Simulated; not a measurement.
# Gap series from Li(110) / 3.5 Å vacuum / Li(110), part 2 of 2

Aim: how fast does the conductance fall with the vacuum gap, starting from Li(110) / 3.5 Å vacuum / Li(110)?

unnamed code; plane-wave DFT, LDA, PAW files; density and current solved under bias between two reservoirs (Landauer), atoms on ideal sites.

So far, I/V at the lowest positive bias, per cell (G₀): step 2 (gap of 3.5 Å) 0.633; step 3 (another cell, gap 4.5 A, plane to plane) 0.333.

**4. Gap of 5.5 Å, plane to plane**

The electrodes are moved to 5.5 Å; the physical settings stay.

The cell differs from the one that the last finished run ended in (c 63.175 → 64.175 Å).

input.yaml

```yaml
crystal:
  lattice:
    - [1.755, -2.481944802, 0.0]
    - [1.755, 2.481944802, 0.0]
    - [0.0, 0.0, 64.1750064354]
  atoms:
    - { symbol: Li, position: [0.0, 0.0, 0.1090767323] }
    - { symbol: Li, position: [0.5, 0.5, 0.147751365] }
    - { symbol: Li, position: [0.0, 0.0, 0.1864259977] }
    - { symbol: Li, position: [0.5, 0.5, 0.2251006304] }
    - { symbol: Li, position: [0.0, 0.0, 0.2637752631] }
    - { symbol: Li, position: [0.5, 0.5, 0.3024498958] }
    - { symbol: Li, position: [0.0, 0.0, 0.3411245285] }
    - { symbol: Li, position: [0.5, 0.5, 0.3797991612] }
    - { symbol: Li, position: [0.0, 0.0, 0.4184737939] }
    - { symbol: Li, position: [0.5, 0.5, 0.4571484266] }
    - { symbol: Li, position: [0.5, 0.5, 0.5428515734] }
    - { symbol: Li, position: [0.0, 0.0, 0.5815262061] }
    - { symbol: Li, position: [0.5, 0.5, 0.6202008388] }
    - { symbol: Li, position: [0.0, 0.0, 0.6588754715] }
    - { symbol: Li, position: [0.5, 0.5, 0.6975501042] }
    - { symbol: Li, position: [0.0, 0.0, 0.7362247369] }
    - { symbol: Li, position: [0.5, 0.5, 0.7748993696] }
    - { symbol: Li, position: [0.0, 0.0, 0.8135740023] }
    - { symbol: Li, position: [0.5, 0.5, 0.852248635] }
    - { symbol: Li, position: [0.0, 0.0, 0.8909232677] }
kpoints:
  mp_grid: { grid: [7, 7, 1] }
hamiltonian:
  xc: lda
scf:
  occupations: { method: fermi_dirac, width: 0.1 }
  max_iter: 80
output:
  current_voltage:
    leads: [[4, 6], [14, 16]]
    bias: [0.25, 0.5, 1.0]
    kmesh: [14, 14]
    de: 0.036
    electrode_ends: [9, 10]
  write_potential: true
  write_density: true
  volumetric_format: npy
```

The run is started by

```bash
> dft run input.yaml --threads 8 --pin off --max-ram 14336MiB --backend cpu --events-out ev --progress --plain --runs-dir out
```

Output:

```text
[...]
Crystal: 20 atoms, lattice volume = 559.069 Å³
Basis set: ecut = 420 eV, 10831 PW (Γ)
Bands: 50, of which v1, the nominal top of the filled ones, is band 30 counted from 1 (29 counted from 0)
Symmetry: 8 space group operations
[...]
k-points: 16 of 49
[...]
k-point 2: bands = [... 26 lower, -1.8476, -1.8352, -1.4981, -1.4778, -1.0739, -1.0416, -0.5734, -0.5215, ... 16 higher]
  k-point 15: bands = [... 26 lower, 0.3002, 0.3101, 0.7042, 0.7197, 1.1931, 1.2165, 1.7658, 1.8012, ... 16 higher]
--- Current–voltage curve ---
[...]
electrodes : end at 29.34 and 34.84 Å
  density    : 90 bands, filled at a thermal energy of 1.000e-1 eV; current at 300 K
[...]
At 0 V the conductance is 1.2874e-5 S, 1.4778e14 S/m².
[key lines of the parts left out:]
SCF converged after 6 iterations
Free energy (F): -4031.670725 eV
Fermi energy:    -0.116186 eV
```

It took 2.2 min on 8 threads of Intel Xeon Platinum 8488C (Sapphire Rapids), shared host; peak memory 2.9 GiB; 14 min of CPU time.

Numbers from this step:

* free energy: -4031.6707 eV
* energy at zero smearing: -4031.5060 eV
* Fermi energy: -0.1162 eV
* conductance at 0 V: 1.48e14 S/m²
* conductance at 0 V per cell: 0.1662 G₀
* current at 0.25 V: 3.18e-6 A
* voltage drop at 0.25 V: 0.2154 V
* current at 0.5 V: 5.88e-6 A
* voltage drop at 0.5 V: 0.4347 V
* current at 1 V: 8.38e-6 A
* voltage drop at 1 V: 0.8988 V
* I/V at the lowest positive bias, per cell: 0.1643 G₀

Cell area 8.712 Å². Current through one cell, I against bias:

```csv
bias (V),"current through one cell, I (μA)"
0.000,0
0.250,3.18
0.500,5.88
1.000,8.38
```

I/V at 0.25 V is 0.1643 G0 per cell, against 0.3329 at 4.5 Å.

**5. Gap of 6.5 Å, plane to plane**

The gap changes to 6.5 Å.

The cell differs from the one that the last finished run ended in (c 64.175 → 65.175 Å).

input.yaml, the sections that differ from step 4:

```yaml
crystal:
  lattice:
    - [1.755, -2.481944802, 0.0]
    - [1.755, 2.481944802, 0.0]
    - [0.0, 0.0, 65.1750064354]
  atoms:
    - { symbol: Li, position: [0.0, 0.0, 0.1074031348] }
    - { symbol: Li, position: [0.5, 0.5, 0.1454843708] }
    - { symbol: Li, position: [0.0, 0.0, 0.1835656068] }
    - { symbol: Li, position: [0.5, 0.5, 0.2216468428] }
    - { symbol: Li, position: [0.0, 0.0, 0.2597280788] }
    - { symbol: Li, position: [0.5, 0.5, 0.2978093148] }
    - { symbol: Li, position: [0.0, 0.0, 0.3358905508] }
    - { symbol: Li, position: [0.5, 0.5, 0.3739717868] }
    - { symbol: Li, position: [0.0, 0.0, 0.4120530228] }
    - { symbol: Li, position: [0.5, 0.5, 0.4501342589] }
    - { symbol: Li, position: [0.5, 0.5, 0.5498657411] }
    - { symbol: Li, position: [0.0, 0.0, 0.5879469772] }
    - { symbol: Li, position: [0.5, 0.5, 0.6260282132] }
    - { symbol: Li, position: [0.0, 0.0, 0.6641094492] }
    - { symbol: Li, position: [0.5, 0.5, 0.7021906852] }
    - { symbol: Li, position: [0.0, 0.0, 0.7402719212] }
    - { symbol: Li, position: [0.5, 0.5, 0.7783531572] }
    - { symbol: Li, position: [0.0, 0.0, 0.8164343932] }
    - { symbol: Li, position: [0.5, 0.5, 0.8545156292] }
    - { symbol: Li, position: [0.0, 0.0, 0.8925968652] }
# kpoints, hamiltonian, scf, output: as in step 4
```

Output:

```text
[...]
Crystal: 20 atoms, lattice volume = 567.780 Å³
Basis set: ecut = 420 eV, 10981 PW (Γ)
Bands: 50, of which v1, the nominal top of the filled ones, is band 30 counted from 1 (29 counted from 0)
Symmetry: 8 space group operations
[...]
k-points: 16 of 49
[...]
k-point 2: bands = [... 26 lower, -1.8888, -1.8845, -1.5366, -1.5293, -1.1088, -1.0964, -0.6024, -0.5811, ... 16 higher]
  k-point 15: bands = [... 26 lower, 0.2578, 0.2608, 0.6636, 0.6686, 1.1547, 1.1628, 1.7309, 1.7440, ... 16 higher]
--- Current–voltage curve ---
[...]
electrodes : end at 29.34 and 35.84 Å
  density    : 90 bands, filled at a thermal energy of 1.000e-1 eV; current at 300 K
[...]
At 0 V the conductance is 5.2596e-6 S, 6.0374e13 S/m².
[key lines of the parts left out:]
SCF converged after 6 iterations
Free energy (F): -4031.632305 eV
Fermi energy:    -0.159906 eV
```

Elapsed: 2.2 min, on 8 threads; peak memory 3 GiB; 14 min of CPU time.

Numbers from this step:

- free energy: -4031.6323 eV
- energy at zero smearing: -4031.4666 eV
- Fermi energy: -0.1599 eV
- conductance at 0 V: 6.04e13 S/m²
- conductance at 0 V per cell: 0.06788 G₀
- current at 0.25 V: 1.32e-6 A
- voltage drop at 0.25 V: 0.2344 V
- current at 0.5 V: 2.28e-6 A
- voltage drop at 0.5 V: 0.4676 V
- current at 1 V: 2.34e-6 A
- voltage drop at 1 V: 0.9485 V
- I/V at the lowest positive bias, per cell: 0.06830 G₀

Cell area 8.712 Å². Current through one cell, I against bias:

| bias (V) | current through one cell, I (μA) |
| --- | --- |
| 0.000 | 0 |
| 0.250 | 1.32 |
| 0.500 | 2.28 |
| 1.000 | 2.34 |

I/V at 0.25 V is 0.06830 G0 per cell, against 0.1643 at 5.5 Å.

By hand for the two widest gaps: β = ln(0.164/0.0683) / (6.5 − 5.5) Å = 0.878 Å⁻¹, and ħ²β²/8m = 0.9525 eV Å² × β² = 0.734 eV.

**6. All levels side by side**

Times are for 8 threads of Intel Xeon Platinum 8488C (Sapphire Rapids), shared host. The runs compared:

```
no.  gap (A, plane to plane)  I/V at the lowest positive bias, per cell (G₀)  current at 0.25 V (A)  current at 0.5 V (A)     time  memory (GiB)
  1                      3.5                                          0.6328                1.23e-5               2.40e-5  2.1 min           3.0
  2                      4.5                                          0.3329                6.45e-6               1.25e-5  2.1 min           2.9
  3                      5.5                                          0.1643                3.18e-6               5.88e-6  2.2 min           2.9
  4                      6.5                                         0.06830                1.32e-6               2.28e-6  2.2 min           3.0
```

The runs together. Table of transmission per spin at 0 V, zone mean by energy, zero at the Fermi level:

```
energy (eV)    3.5    4.5    5.5     6.5
     -0.288  0.555  0.282  0.115  0.0338
     -0.252  0.568  0.290  0.122  0.0368
     -0.216  0.581  0.298  0.128  0.0401
     -0.180  0.593  0.306  0.134  0.0437
     -0.144  0.601  0.310  0.140  0.0477
     -0.108  0.611  0.318  0.147  0.0521
     -0.072  0.620  0.325  0.154  0.0568
     -0.036  0.627  0.330  0.160  0.0620
      0.000  0.648  0.337  0.167  0.0676
      0.036  0.654  0.343  0.173  0.0736
      0.072  0.659  0.348  0.178  0.0798
      0.108  0.663  0.353  0.183  0.0862
      0.144  0.670  0.359  0.188  0.0924
      0.180  0.675  0.364  0.192  0.0981
      0.216  0.674  0.366  0.194   0.102
      0.252  0.676  0.364  0.194   0.104
      0.288  0.655  0.360  0.194   0.105
```

**7. Outcome**

| Property | Result |
| --- | --- |
| I/V at 0.25 V, gap 3.5 Å | 0.6328 G0 per cell |
| I/V at 0.25 V, gap 4.5 Å | 0.3329 G0 per cell |
| I/V at 0.25 V, gap 5.5 Å | 0.1643 G0 per cell |
| I/V at 0.25 V, gap 6.5 Å | 0.06830 G0 per cell |
| decay constant β over all gaps | 0.739 Å⁻¹ |
| decay constant β between the two widest gaps | 0.878 Å⁻¹ |
| apparent barrier ħ²β²/8m from the widest gaps | 0.734 eV |

Between the two widest gaps the current (at 0.25 V) falls by a factor of 2.4 per ångström (β = 0.88 Å⁻¹), an apparent barrier of 0.73 eV. The gaps are counted from plane to plane of nuclei. Over all gaps β is 0.74 Å⁻¹, lower, since the current saturates towards contact (0.63 G0 per cell at 3.5 Å). An apparent barrier under the work function is expected while the two surface potentials overlap. At 1 V the share of the bias that falls between the cuts in the two leads rises from 42 % at 3.5 Å to 94.9 % at 6.5 Å. On every other k-point the current at 6.5 Å differs by up to 5.0 % (at 1 V), a sign, though no proof, that the mesh serves.

[Logs are printed without paths, hosts, clocks, repeated set-up lines and the standing remarks that a program may print on its own settings, such as how far it seeks lower states.]

[Hosts, paths, dates, database ids (printed as entryN), source tags and the programs' standing remarks are cut or masked in the printed files.]
